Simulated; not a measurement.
# Ge3H (hydrogen-terminated (111) film, 6 layers): the gap up the ladder of methods

Which level of theory is worth its cost for the gap of Ge3H (hydrogen-terminated (111) film, 6 layers)?

Method: density functionals, hybrids and G0W0, plane waves, PAW.

## Step 1: Starting point

The cell holds 8 atoms: 6 Ge and 2 H. Its edges and angles: a = 4.001 Å, b = 4.001 Å, c = 43.900 Å, α = 90.0°, β = 90.0°, γ = 120.0°. It derives from Ge. Vacuum lies along c.

The structure was relaxed with PBEsol (ions only). The runs that relaxed it are not among those shown. The Coulomb interaction is cut off across the vacuum.

## Step 2: PBEsol on the 6×6×1 mesh

The cheap functional maps the bands first; the places of the edges decide which points the dearer methods must see.

This step: DFT, PBEsol, plane waves, PAW; PAW set soft_1.

The input, input.yaml:

```yaml
crystal:
  lattice:
    - [4.000810168, 0.0, 0.0]
    - [-2.000405084, 3.4648032412, 0.0]
    - [0.0, 0.0, 43.9]
  atoms:
    - { symbol: Ge, position: [0.3333333333, 0.6666666667, 0.4172375735] }
    - { symbol: Ge, position: [0.0, 0.0, 0.4350418714] }
    - { symbol: Ge, position: [0.0, 0.0, 0.4906877704] }
    - { symbol: Ge, position: [0.6666666667, 0.3333333333, 0.5093122296] }
    - { symbol: Ge, position: [0.6666666667, 0.3333333333, 0.5649581286] }
    - { symbol: Ge, position: [0.3333333333, 0.6666666667, 0.5827624265] }
    - { symbol: H, position: [0.3333333333, 0.6666666667, 0.3818705692] }
    - { symbol: H, position: [0.3333333333, 0.6666666667, 0.6181294308] }
  periodic: [true, true, false]
kpoints:
  mp_grid: { grid: [6, 6, 1] }
  band_path:
    path:
      - [0, 0, 0]
      - [0.5, 0, 0]
      - [0.3333333333333, 0.3333333333333, 0]
      - [0, 0, 0]
    npoints: 10
hamiltonian:
  xc: pbesol
  pseudopotentials: { kind: paw, paw: { folder: soft_1 }, xc_functional: pbe }
scf:
  occupations: { method: fermi_dirac, width: 0.02 }
  n_extra_bands: 6
output:
  eigenvalues: true
  forces: true
  stress: true
  write_density: true
  write_potential: true
  elf: true
  volumetric_format: npy
```

Launch:

```sh
$ dft run input.yaml --threads 3 --pin off --max-ram 92160MiB --backend cuda --events-out ev --progress --plain --runs-dir out --devices 1 --max-vram 13GiB
```

Numbers of over 12 decimals in the logs are rounded to 6 here.

What it wrote:

```text
scf.n_extra_bands = 6 over 43 filled bands (N_el = 86.0): the run solves 49 bands
GPUs: using 1 of 1 available (devices: 1).
Engine: dft, x86_64-unknown-linux-gnu
Pseudopotentials: kind: paw
Pseudopotential: Ge, paw, valence charge 14, recommended cutoff 420 eV (normal), soft_1/Ge.paw
Pseudopotential: H, paw, valence charge 1, recommended cutoff 420 eV (normal), soft_1/H.paw
Functional definition: PBEsol
  exchange = pbesol_x
  correlation = pbesol_c
device memory: the entry about to start is reckoned to put 6.1 GiB on a device that reports 42.3 GiB free (of which the cap on the GPU budget leaves the run 13.0 GiB)
GPU FFT provider: cuFFT
GPU libraries: cuBLAS 13.8.2, cuFFT 12.4.0, cuSOLVER 12.3.4
Crystal: 8 atoms, lattice volume = 608.543 Å³
Basis set: ecut = 420 eV, 11979 PW (Γ), exchange–correlation on 54×54×600 points (8 copies of the dense FFT grid, shifted against one another)
Bands: 49, of which v1, the nominal top of the filled ones, is band 43 counted from 1 (42 counted from 0)
Symmetry: 12 space group operations
Space group: P-3m1 (ITA 164), of the structure as read, at distance tolerance 8.5e-5 Å
k-points: 7 of 36
Non-local potential: Ge, projectors of the file, l = 0: 2, l = 1: 2, l = 2: 3, l = 3: 1
Non-local potential: H, projectors of the file, l = 0: 2, l = 1: 1
PAW form: soft (Blöchl's): semilocal exchange-correlation on the pseudo side does not see the compensation charge
PAW frozen core: Ge, regenerated for the run's functional, and the local potential with it (the file was generated under x = pbe(κ = 0.804, μ = 0.219515), c = pbe(β = 0.066725))
PAW one-centre angular grid: Ge, 590 points (default); XC on 64 Gauss nodes
PAW one-centre angular grid: H, 110 points (default); XC on 64 Gauss nodes
Initial density: superposition of atomic densities (neutral atoms: chi_scale 0, normalization atom)
Initial wavefunctions: pseudopotential atomic-orbital guess
GPU buffer pool allocated for 218700 grid points (all kernels)
GPU transforms: local potential and band sums: pruned to the plane-wave sphere, on 27×27×300
Functional: x = pbesol(κ = 0.804, μ = 0.123457), c = pbesol(β = 0.046)
iter 1 solved again at ethr=3.05e-3 eV; its pass at ethr=3.10e-3 eV (dr2=2.63e0 eV) is discarded
SCF iter   1: F=—  HF=-25552.328916 eV  |F-HF|=—  |Δ(HF+E_count)|=         —  Δρ=2.26e-2  dr2=2.61e0  ethr=3.05e-3  ⟨swp⟩=1.0  Hψ=2031  notcnv=0
preconditioner: auto → Resta (q_TF=auto, 1.969 Å⁻¹)  ε∞=1.4  [insulator: Δε(μ)=0.567 eV  Ē_g=21.408 eV  σ=0.020 eV  W_gap=1.00  n_scr=92 (ndim 8)  ℏωp=14.0 eV  f_vac=0.721  D(μ)=0.00/eV (n_scr^D=0)  ε∞_Penn≈1.4  vacuum switching on, ρ_ref=3.3e-2 e/Å³]
SCF iter   2: F=—  HF=-25551.790521 eV  |F-HF|=—  |Δ(HF+E_count)|=   5.38e-1  Δρ=1.03e-2  dr2=5.26e-1  ethr=3.04e-3  ⟨swp⟩=3.4  Hψ=474  notcnv=0
SCF iter   3: F=—  HF=-25551.709422 eV  |F-HF|=—  |Δ(HF+E_count)|=   8.11e-2  Δρ=2.22e-3  dr2=2.09e-1  ethr=6.12e-4  ⟨swp⟩=4.9  Hψ=590  notcnv=0  defer=7
SCF iter   4: F=—  HF=-25551.676327 eV  |F-HF|=—  |Δ(HF+E_count)|=   3.31e-2  Δρ=9.81e-4  dr2=9.53e-3  ethr=2.43e-4  ⟨swp⟩=4.1  Hψ=528  notcnv=0  defer=12
SCF iter   5: F=—  HF=-25551.675944 eV  |F-HF|=—  |Δ(HF+E_count)|=   3.83e-4  Δρ=3.54e-4  dr2=2.87e-4  ethr=1.11e-5  ⟨swp⟩=3.1  Hψ=514  notcnv=0  defer=12
SCF iter   6: F=—  HF=-25551.676112 eV  |F-HF|=—  |Δ(HF+E_count)|=   1.67e-4  Δρ=6.64e-5  dr2=2.11e-5  ethr=3.33e-7  ⟨swp⟩=3.0  Hψ=667  notcnv=0  defer=12
SCF iter   7: F=—  HF=-25551.676238 eV  |F-HF|=—  |Δ(HF+E_count)|=   1.26e-4  Δρ=1.33e-5  dr2=7.82e-7  ethr=2.45e-8  ⟨swp⟩=2.7  Hψ=646  notcnv=0  defer=12
SCF iter   8: F=-25551.676238 eV  HF=-25551.676238 eV  |F-HF|=3.89e-8  |Δ(HF+E_count)|=   4.39e-7  Δρ=3.76e-6  dr2=8.61e-8  ethr=1.16e-10  ⟨swp⟩=23.3  Hψ=3904  notcnv=0
SCF 1 converged in 8 iterations: F = -25551.676238 eV  dr2 = 8.61e-8
[...]
device memory: the entry about to start is reckoned to put 4.3 GiB on a device that reports 40.8 GiB free (of which the cap on the GPU budget leaves the run 13.0 GiB)
NSCF: frozen V_eff on 31 k-points
WARN: The output density's exchange-correlation potential varies sharply where the density is thin. Do not read a vacuum level from v_tot or v_xc, or from such a field of the output density. On a cell that repeats whose density bears no net charge and no dipole along the vacuum's axis use v_es (v_loc + v_h of the components); under efield.dipole_correction with no amplitude use v_es + v_field, which holds any externa [...]
SCF converged after 8 iterations
Free energy (F): -25551.676238 eV
Harris-Foulkes:  -25551.676238 eV  (|F-HF|=3.89e-8)
Internal energy: -25551.676238 eV  (E = F + TS)
E sigma→0 (E₀):  -25551.676238 eV
Entropy (-TS):   -0.000000 eV (-0.000 meV/atom)
Fermi energy:    -4.154057 eV
--- Per-component energies (eV) ---
  E_band       = -1984.553805
  E_kinetic    = 582.813236
  E_local      = -388207.549408  (includes V_loc(G=0)·N_el)
  E_nonlocal   = 1320.705977
  E_hartree    = 193244.676781
  E_xc         = -442.535334
  E_vxc        = -411.817271  (∫ρ·V_xc dr)
  E_paw        = -11839.149628  (= ΣΔE_a)
  E_vpaw       = -1758.056244  (= ΣTr[D̂ρ^β])
  E_aug_tail   = -0.001680  (compensation charges beyond the density's cutoff)
  E_ewald      = 179783.856191
  E_core_change = 5.507627  (= ΣΔE_core)
  E_smearing   = -0.000000  (= −TS)
  E_closure    = 0.000000  (closes the sum)
  Σ components = -25551.676238   (vs F -25551.676238, Δ=0.00e0)
--- Forces (eV/Å), atoms counted from 1 ---
  atom   1  Ge    -0.00000000     0.00000000     0.00170509
  atom   2  Ge     0.00000000    -0.00000000     0.00725270
  atom   3  Ge     0.00000000     0.00000000    -0.00582513
  atom   4  Ge     0.00000000    -0.00000000     0.00582513
  atom   5  Ge    -0.00000000     0.00000000    -0.00725270
  atom   6  Ge    -0.00000000    -0.00000000    -0.00170509
  atom   7  H      0.00000000    -0.00000000    -0.00397850
  atom   8  H      0.00000000     0.00000000     0.00397850
  max |Σ_I F_I| component: 1.85e-17 eV/Å
--- 2D stress c σ (N/m, compression-positive) ---
        0.367624       0.000000       0.000000
        0.000000       0.367624       0.000000
        0.000000       0.000000       0.000000
  P = ½ c Tr σ = 0.3676 N/m
--- Band table (eV; the first three rows and the last of 7) ---
  k-point 0: bands = [... 39 lower, -4.9652, -4.9652, -4.4001, -4.4001, -3.9219, -3.5613, -3.5205, -1.4739, ... 2 higher]
  k-point 1: bands = [... 39 lower, -5.9979, -5.5896, -5.4892, -4.8576, -2.6155, -2.5112, -2.3987, -1.5101 (-1.5101°), ... 2 higher]
  k-point 2: bands = [... 39 lower, -6.7629, -6.2274, -6.0905, -5.5646, -3.2090, -3.0231, -2.7036, -1.8395, ... 2 higher]
  k-point 6: bands = [... 39 lower, -8.1006, -7.5097, -6.7625, -6.7625, -1.9700, -1.9700, -1.7983, 0.0300, ... 2 higher]
  ° read free of the cell's end (the report's vacuum.weakly_bound_levels)
```

The job ended after 14 s (1 × NVIDIA H100 80GB HBM3 (shared by 6 runs) with 3 threads of AMD EPYC 7R13 (Zen 3), shared host; peak memory 1.1 GiB; 17 s of CPU time).

Reading the cycles: dr2 is the Hartree energy of the density residual (eV), the measure of convergence; HF is the Harris–Foulkes estimate of the energy, which meets the free energy F at convergence.

Numbers from this step:

- filled bands: 43
- gap: 0.4783 eV
- valence top at: Γ
- conduction bottom at: Γ
- least direct gap: 0.4783 eV
- cell height: 43.90 Å
- thickness between outer atoms: 10.37 Å
- ionisation potential (top face): 4.400 eV
- electron affinity (top face): 3.922 eV

The gap is direct, at Γ.

## Step 3: PBEsol+SOC on the 6×6×1 mesh

Spin-orbit coupling can split or shift the edges; a non-collinear run measures by how much.

This step: DFT, PBEsol with spin-orbit coupling, plane waves, PAW; PAW set soft_1.

Changes to input.yaml since step 2:

```diff
@@ -18,14 +18,13 @@
   band_path:
-    path:
-      - [0, 0, 0]
-      - [0.5, 0, 0]
-      - [0.3333333333333, 0.3333333333333, 0]
-      - [0, 0, 0]
-    npoints: 10
+    path: [[0.0, 0.0, 0.0], [0.5, 0.0, 0.0], [0.3333333333, 0.3333333333, 0.0]]
+    npoints: 1
 hamiltonian:
   xc: pbesol
-  pseudopotentials: { kind: paw, paw: { folder: soft_1 }, xc_functional: pbe }
+  pseudopotentials: { kind: paw_fr, paw: { folder: soft_1 }, xc_functional: pbe }
 scf:
   occupations: { method: fermi_dirac, width: 0.02 }
-  n_extra_bands: 6
+  n_extra_bands: 12
+magnetization:
+  noncollinear: true
+  spin_orbit: true
 output:
@@ -34,5 +33 @@
   stress: true
-  write_density: true
-  write_potential: true
-  elf: true
-  volumetric_format: npy
```

What it wrote:

```text
[...]
GPUs: using 1 of 1 available (devices: 1).
[...]
non-collinear run that drives no moment, with spin-orbit: no starting moment large enough to seed its density (crystal.atoms[].spin), no starting occupations that ask for one, no magnetisation constraint and no magnetic field, so the semilocal B_xc is pinned to zero
[...]
GPU FFT provider: cuFFT
GPU libraries: cuBLAS 13.8.2, cuFFT 12.4.0, cuSOLVER 12.3.4
Crystal: 8 atoms, lattice volume = 608.543 Å³
Basis set: ecut = 420 eV, 11979 PW (Γ), exchange–correlation on 54×54×600 points (8 copies of the dense FFT grid, shifted against one another)
Bands: 98, of which v1, the nominal top of the filled ones, is band 86 counted from 1 (85 counted from 0)
Symmetry: 12 space group operations + 12 with time reversal
[...]
k-points: 7 of 36
[...]
atom   5  Ge     0.00000000     0.00000000    -0.00738842
  atom   6  Ge     0.00000000    -0.00000000    -0.00148333
  atom   7  H      0.00000000    -0.00000000    -0.00222575
  atom   8  H      0.00000000     0.00000000     0.00222575
  max |Σ_I F_I| component: 1.85e-17 eV/Å
--- 2D stress c σ (N/m, compression-positive) ---
        0.348515       0.000000       0.000000
        0.000000       0.348515       0.000000
        0.000000       0.000000       0.000000
  P = ½ c Tr σ = 0.3485 N/m
--- Band table (eV; the first three rows and the last of 7) ---
  k-point 0: bands = [... 82 lower, -4.4906, -4.4906, -4.3024, -4.3024, -3.9201, -3.9201, -3.5604, -3.5604, ... 8 higher]
  k-point 1: bands = [... 82 lower, -5.4831, -5.4831, -4.8521, -4.8521, -2.6159, -2.6159, -2.5109, -2.5109, ... 8 higher]
  k-point 2: bands = [... 82 lower, -6.0967, -6.0967, -5.5557, -5.5557, -3.2076, -3.2076, -3.0219, -3.0219, ... 8 higher]
  k-point 6: bands = [... 82 lower, -6.7641, -6.7641, -6.7601, -6.7601, -1.9748, -1.9748, -1.9652, -1.9652, ... 8 higher]
  ° read free of the cell's end (the report's vacuum.weakly_bound_levels)
[key lines of the parts left out:]
SCF converged after 8 iterations
Magnetization: |M| = 0.0000 μB,  M = (+0.0000, +0.0000, +0.0000) μB
Free energy (F): -25552.241041 eV
Fermi energy:    -4.111280 eV
```

Elapsed: 15 s, on 1 × NVIDIA H100 80GB HBM3 (shared by 6 runs) with 3 threads; peak memory 1.2 GiB.

This step gave:

- gap: 0.3823 eV
- valence top at: Γ
- conduction bottom at: Γ
- least direct gap: 0.3823 eV
- cell height: 43.90 Å
- thickness between outer atoms: 10.37 Å
- ionisation potential (top face): 4.302 eV
- electron affinity (top face): 3.920 eV

The gap stands −0.10 eV against PBEsol.

## Step 4: HSE06 on the 6×6×1 mesh

The screened hybrid is the usual rung above semilocal functionals: a quarter of exact exchange, cut off beyond a few ångström.

This step: DFT, HSE06, plane waves, PAW; PAW set soft_1.

Changes to input.yaml since step 3:

```diff
@@ -21,13 +21,8 @@
 hamiltonian:
-  xc: pbesol
-  pseudopotentials: { kind: paw_fr, paw: { folder: soft_1 }, xc_functional: pbe }
+  xc: hse06
+  pseudopotentials: { kind: paw, paw: { folder: soft_1 } }
 scf:
-  occupations: { method: fermi_dirac, width: 0.02 }
-  n_extra_bands: 12
-magnetization:
-  noncollinear: true
-  spin_orbit: true
+  occupations: { method: fixed }
+  n_extra_bands: 6
 output:
   eigenvalues: true
-  forces: true
-  stress: true
```

What it wrote:

```text
[...]
GPUs: using 1 of 1 available (devices: 1).
[...]
davidson cushion auto → on  (no smearing: the cushion is to keep the highest requested band from converging to the state above it; pin scf.eigensolver.cushion to override)
[...]
GPU FFT provider: cuFFT
GPU libraries: cuBLAS 13.8.2, cuFFT 12.4.0, cuSOLVER 12.3.4
Crystal: 8 atoms, lattice volume = 608.543 Å³
Basis set: ecut = 420 eV, 11979 PW (Γ)
[...]
k-point 0: bands = [... 39 lower, -5.3650, -5.3650, -4.7570, -4.7570, -3.5649, -3.1836, -3.0426, -1.1494, ... 2 higher]
  k-point 1: bands = [... 39 lower, -6.4863, -6.0642, -5.9268, -5.2443, -2.2131, -2.1738, -2.0230, -1.0797, ... 2 higher]
  k-point 2: bands = [... 39 lower, -7.3277, -6.7362, -6.5919, -6.0153, -2.9250, -2.6592, -2.3697, -1.4443, ... 2 higher]
  k-point 6: bands = [... 39 lower, -8.9354, -8.2344, -7.3098, -7.3098, -1.5727, -1.5727, -1.4539, 0.4812, ... 2 higher]
  the weakly bound empty levels are not read free of the cell's end (exact_exchange)
[key lines of the parts left out:]
Free energy (F): -25806.522529 eV
Fermi energy:    -4.756963 eV
```

Wall time 53 s (1 × NVIDIA H100 80GB HBM3 (shared by 6 runs) with 3 threads); peak memory 1.9 GiB.

This step gave:

```
gap                             : 1.192 eV
valence top at                  : Γ
conduction bottom at            : Γ
least direct gap                : 1.192 eV
ionisation potential (top face) : 4.757 eV
electron affinity (top face)    : 3.565 eV
```

The gap stands +0.71 eV against PBEsol.

(Part 1 of 2 ends here.)

[Paths, hosts, dates, memory and timing lines, banners, echoed tables and standing remarks are left out of the program output.]

[Logs are printed without paths, hosts, clocks, repeated set-up lines and the standing remarks that a program may print on its own settings, such as how far it seeks lower states.]

[Runs of the session that timed out or met a known fault of the program may be left out.]

[Cells called generated may have been cut or substituted from an entry of the Crystallography Open Database or the Materials Project.]

[Hosts, paths, dates, database ids (printed as entryN), source tags and the programs' standing remarks are cut or masked in the printed files.]
